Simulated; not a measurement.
# Glassy 76SiO2-24MgO (mol %) (94 atoms): from LDA to hybrid functionals, part 4 of 4

Wanted: a ladder of functionals for glassy 76SiO2-24MgO (mol %) (94 atoms) at one geometry.

Kohn-Sham DFT, PBE, PAW (set soft_2), plane waves.

The cell: 26 Si, 8 Mg and 60 O. The quench rate of 50 K/ps is orders of magnitude faster than experiment. The starting topology of bonds comes from the classical model. Sampling is at Γ alone, for a cell whose shortest periodic width is 11 Å.

So far. Step 8 (Functional B3LYP): Forces differ from the reference by 146 meV/Å r.m.s., 12 % of their size; the pressure by -3.3 GPa and the gap by +2.0 eV. It took 2.1 min and 17 cycles; the reference's time can't be set against it, since the two runs asked for unlike analyses. Step 9 (With scf.lower_state_search = "standard" and …): Forces differ from the reference by 0.018 meV/Å r.m.s., 0.0015 % of their size.

## Step 11: The reference in detail (continued)

Electrostatic potential energy in the bc plane at fractional x = 0.530, with atoms of Si and Mg and O within 0.2 Å of it. With pseudopotentials it is smooth inside the atoms' cores, unlike the true potential.

Ten even steps from '_' (-44 eV) to '@' (11 eV), each cell a mean:
```
++____--##%%%%%%@@@@@@@@@@@@@@@@@@%%**::::##@@@@@@@@@@@@@@%%
**::..==##@@@@@@@@@@@@@@@@@@@@@@@@@@==____++@@@@@@@@@@@@@@%%
%%##**##%%@@@@@@@@@@@@@@@@@@@@@@@@@@**----##@@@@@@@@@@@@@@@@
@@%%%%%%@@@@@@%%##%%@@@@@@@@@@@@@@%%##**##%%@@@@@@@@@@@@@@@@
@@@@@@@@@@@@%%--..::%%@@@@@@@@@@@@##**++**%%@@@@@@@@@@@@@@@@
@@@@@@@@@@@@##::__..##@@@@@@@@@@@@%%########@@@@@@@@@@@@@@@@
@@@@@@@@@@@@@@##++**%%@@@@@@@@@@@@@@%%**::::**@@@@@@@@@@@@@@
@@@@@@@@@@@@@@@@@@@@@@@@@@@@@@@@@@@@@@++____==%%@@%%%%@@@@@@
@@@@@@@@@@@@@@@@@@@@@@@@@@@@@@@@@@@@@@%%++++##%%%%##%%%%@@@@
@@@@@@@@@@@@@@@@@@@@@@@@@@@@@@@@@@@@@@@@@@@@@@%%####%%%%@@@@
%%%%@@@@@@@@@@@@@@@@@@@@@@@@@@@@%%%%%%%%%%@@@@%%%%%%%%@@@@@@
@@%%%%%%%%%%%%@@@@@@@@@@@@@@@@%%##==--++%%%%@@%%%%%%@@@@@@@@
%%**====**++--==%%@@@@@@@@@@@@%%==____..**%%%%****%%@@@@@@@@
%%++::::++++--==%%@@@@@@@@@@@@%%++..__::##%%%%**##@@@@@@@@@@
##**++++**%%%%%%@@@@@@@@@@@@@@%%##**++**%%%%@@@@@@@@@@@@@@%%
..::**%%%%@@@@@@@@@@@@@@@@@@@@@@%%%%%%%%%%@@@@@@@@@@@@@@%%==
__..**@@@@@@@@@@@@@@@@@@@@@@@@@@@@@@@@@@@@@@@@@@@@@@@@@@%%--
++**%%@@@@@@@@@@@@@@@@@@@@@@@@@@@@@@@@@@@@@@@@@@@@%%%%%%%%##
@@@@@@@@@@@@@@@@%%%%##%%%%@@@@@@@@@@@@@@@@@@@@@@@@%%%%%%%%%%
@@@@@@@@@@@@@@%%**--..--##%%@@@@@@%%####%%%%@@@@@@%%%%%%%%%%
@@@@@@@@@@@@@@%%--______==++--++##++--::++##%%@@@@@@%%%%%%@@
@@@@@@@@@@@@##**==____..==::__..==::____..**%%@@@@@@@@@@@@@@
%%%%%%%%@@**::::==++==**##==::--**::____..**%%@@@@@@@@@@@@%%
##++==**%%**::::**%%%%%%@@@@%%%%%%**==--++%%@@@@@@@@@@@@@@%%
```
Columns run along b (10.8 Å; values clipped at the 3rd and 97th percentile), rows up along c (10.8 Å). Atoms in or near the plane, at fractional coordinates: Si at (0.34, 0.12), Si at (0.63, 0.08), Mg at (0.60, 0.45), O at (0.02, 0.32), O at (0.48, 0.09), O at (0.27, 0.78), O at (0.66, 0.93), O at (0.69, 0.69).

Mean Löwdin charges: Mg +1.64, O -0.87, Si +1.75 e (they miss 1.2 % of the electrons, so they add up to more than the cell's charge).

## Step 12: Distances and neighbours

These statistics describe the geometry on which the runs were made.

Density 2.49 g/cm³, 13.37 Å³ an atom.

Pair distribution functions g(r), in bins of 0.2 Å:

```
r (Å)  total   O-O  O-Si  O-Mg  Si-Si  Si-Mg  Mg-Mg
 1.50   1.67  0.00  4.71  0.00   0.00   0.00   0.00
 1.70   2.83  0.00  7.99  0.00   0.00   0.00   0.00
 1.90   0.31  0.00  0.00  2.81   0.00   0.00   0.00
 2.10   0.42  0.00  0.00  3.87   0.00   0.00   0.00
 2.30   0.07  0.00  0.00  0.60   0.00   0.00   0.00
 2.50   1.00  2.45  0.00  0.00   0.00   0.00   0.00
 2.70   1.42  3.37  0.00  0.29   0.00   0.34   0.00
 2.90   0.65  1.13  0.07  0.26   1.22   0.56   1.76
 3.10   0.89  0.57  0.27  0.55   4.29   2.97   4.86
 3.30   0.79  0.56  0.65  1.14   1.26   2.19   1.50
 3.50   0.83  0.84  0.89  0.69   0.00   1.77   2.59
 3.70   1.14  0.90  1.75  1.14   0.21   0.35   0.00
 3.90   1.21  0.71  1.88  1.52   0.49   1.25   0.00
 4.10   1.20  0.73  1.86  1.35   0.79   0.57   0.90
 4.30   1.16  0.82  1.42  1.57   1.28   0.92   0.83
 4.50   1.06  1.00  0.87  1.44   1.69   1.19   0.74
 4.70   1.03  1.23  0.79  1.09   0.94   1.08   1.46
 4.90   1.05  1.33  0.61  1.18   1.36   1.11   0.67
 5.10   1.01  1.27  0.76  0.56   1.32   1.20   1.20
 5.30   0.98  1.12  0.93  0.74   1.10   0.67   0.55
```

Bonds by pair of elements; cutoffs follow the first minimum of g(r), held within bounds set by covalent radii, and pairs that aren't listed don't count as bonded:

```
pair A-B  cutoff (Å)  bonds  mean length (Å)  spread (Å)  shortest (Å)  B about A  A about B
    O-Si        2.08    104             1.62       0.047          1.52       1.73          4
    O-Mg        2.52     29             2.05       0.113          1.86      0.483       3.62
```

How many atoms have how many bonded neighbours:

```
element  mean   2   3   4
     Mg  3.62   0   3   5
      O  2.22  47  13   0
     Si     4   0   0  26
```

Oxygen atoms by the number of network formers (Si, P, Ge, B, Al, As, Ga) bound to them:

```
network formers bound to O  O atoms  per cent
                         0        0         0
                         1       16      26.7
                         2       44      73.3
```

Network units: each former by its oxygen neighbours and how many of them bridge to another former:

```
former  O neighbours  bridging O  atoms
    Si             4           1      1
    Si             4           3     13
    Si             4           4     12
```

Rings of the network by King's shortest-path rule, up to 12 atoms, one path for each pair of neighbours; H, halogens, alkali and alkaline-earth atoms are left out, and the last column divides by all other atoms, bonded or not:

```
ring size (atoms)  rings  per network atom
                8      4             0.047
               10      4             0.047
               12      8             0.093
```

First main peaks of g(r), for some of the pairs, lie near 2.6 Å (O-O), 1.6 Å (O-Si), 2.0 Å (O-Mg), 3.1 Å (Si-Si), 3.1 Å (Si-Mg) and 3.1 Å (Mg-Mg). With the cutoffs above, 62 % of Mg atoms have 4, 78 % of O atoms have 2 and all Si atoms have 4 bonded neighbours. 73 % of the oxygens bridge two formers (Si) and 27 % are non-bridging. The commonest Si unit has 4 oxygens, 3 of them shared with other formers (13 of 26 atoms). Rings of 12 atoms are the most common (50 % of those counted); sizes run from 8 to 12, where the search stops.

A closer look about Mg30, one of the 8 Mg atoms: 13 atoms, nearest first, numbered in the order of the input, with positions taken from that point.

```
atom      x      y      z  distance (Å)  bonds  Löwdin charge (e)     Fx     Fy  Fz (eV/Å)
Mg30   0.00   0.00   0.00          0.00      3               1.64   1.15  -0.01       0.66
 O64   1.17  -1.50  -0.27          1.93      2              -1.03  -0.80   1.13      -0.42
 O82  -1.96  -0.13   0.06          1.96      3              -1.07   1.81   3.36      -1.32
 O35   0.47   2.04  -0.01          2.09      3              -1.05  -1.40  -0.95       0.25
 O94   0.05   0.99   2.50          2.69      2              -1.00  -1.83   1.45      -2.43
Si16  -2.60  -1.32   0.81          3.03      4               1.74  -1.29  -3.39       1.66
Mg29  -1.05   2.55   1.58          3.18      4               1.63   0.79   0.43      -0.08
Si25   1.77   2.69   0.71          3.30      4               1.75  -1.27   1.24      -0.97
Si10   1.51  -2.97   0.23          3.34      4               1.73  -3.25  -0.84      -4.93
 O75   2.88   1.61   0.80          3.39      2              -0.79   0.19  -1.61      -0.04
 O51  -1.79  -2.05   2.03          3.40      2              -0.81   1.53   0.32      -0.04
Mg27  -3.10   1.46  -0.53          3.47      4               1.61  -1.23   0.37      -0.19
 O56  -1.21   1.25  -3.25          3.68      3              -1.08   0.66  -0.18       0.31
```

The column of bonds counts only the pairs O-Si within 2.08 Å, O-Mg within 2.52 Å; other neighbours, such as metal atoms beside each other in a compound, aren't counted, and periodic images can show an atom twice.

## Step 13: Outcome

```
free energy per atom                             : -702.7815 eV/atom
pressure                                         : 3.423 GPa
r.m.s. force component                           : 1.265 eV/Å
gap (highest filled to lowest empty level) : 2.259 eV
wall time of the 8 DFT runs                      : 7.3 min
```

In words: In order of size, the gap is 2.12 eV (LDA), 2.20 eV (PBEsol), 2.26 eV (PBE), 2.80 eV (r2SCAN), 3.87 eV (HSE06), 4.22 eV (B3LYP) and 4.63 eV (PBE0). Among the changes of functional, dispersion, potentials or spin set against this reference, functional PBE0 moves the forces most, by 165 meV/Å r.m.s. (13 %). The gap changes by +1.61 eV with HSE06.

Between filled and empty levels lie 2.26 eV (at Γ alone); a semilocal functional tends to put such gaps too low. In a disordered cell it changes from sample to sample, and tail or defect levels can set it. With the cutoffs above, 62 % of Mg atoms have 4, 78 % of O atoms have 2 and all Si atoms have 4 bonded neighbours. 73 % of the oxygens bridge two formers (Si) and 27 % are non-bridging.

Caveats: The force components of 1.3 eV/Å r.m.s. hold both thermal displacement and the mismatch between the potential that made the cell and DFT. The stress is far from hydrostatic: its diagonal is 0.1, 2.9, 7.2 GPa, compression counted positive. The pressure of 3.4 GPa is that of one thermal frame, in which the classical model's bond lengths enter as well as the volume, without the kinetic term.

Wall times in the study that this comes from, which may hold more runs than are used here (SCF and DOS, Mg4Si13O30, 94 atoms, k-mesh 1×1×1), all on 4 threads of Intel Xeon 6975P-C (Granite Rapids), shared host:

| level | cutoff | runs | wall time |
| --- | --- | --- | --- |
| PBE | 420 eV | 2 | 7.2 to 9.6 s each |
| HSE06 | 420 eV | 1 | 2.1 min |
| r2SCAN | 500 eV | 1 | 19 s |
| LDA | 420 eV | 1 | 7.8 s |
| PBE0 | 420 eV | 1 | 2.2 min |
| PBEsol | 420 eV | 1 | 8.9 s |
| B3LYP | 420 eV | 1 | 2.1 min |

[Logs are printed without paths, hosts, clocks, repeated set-up lines and the standing remarks that a program may print on its own settings, such as how far it seeks lower states.]

[Hosts, paths, dates, database ids (printed as entryN), source tags and the programs' standing remarks are cut or masked in the printed files.]
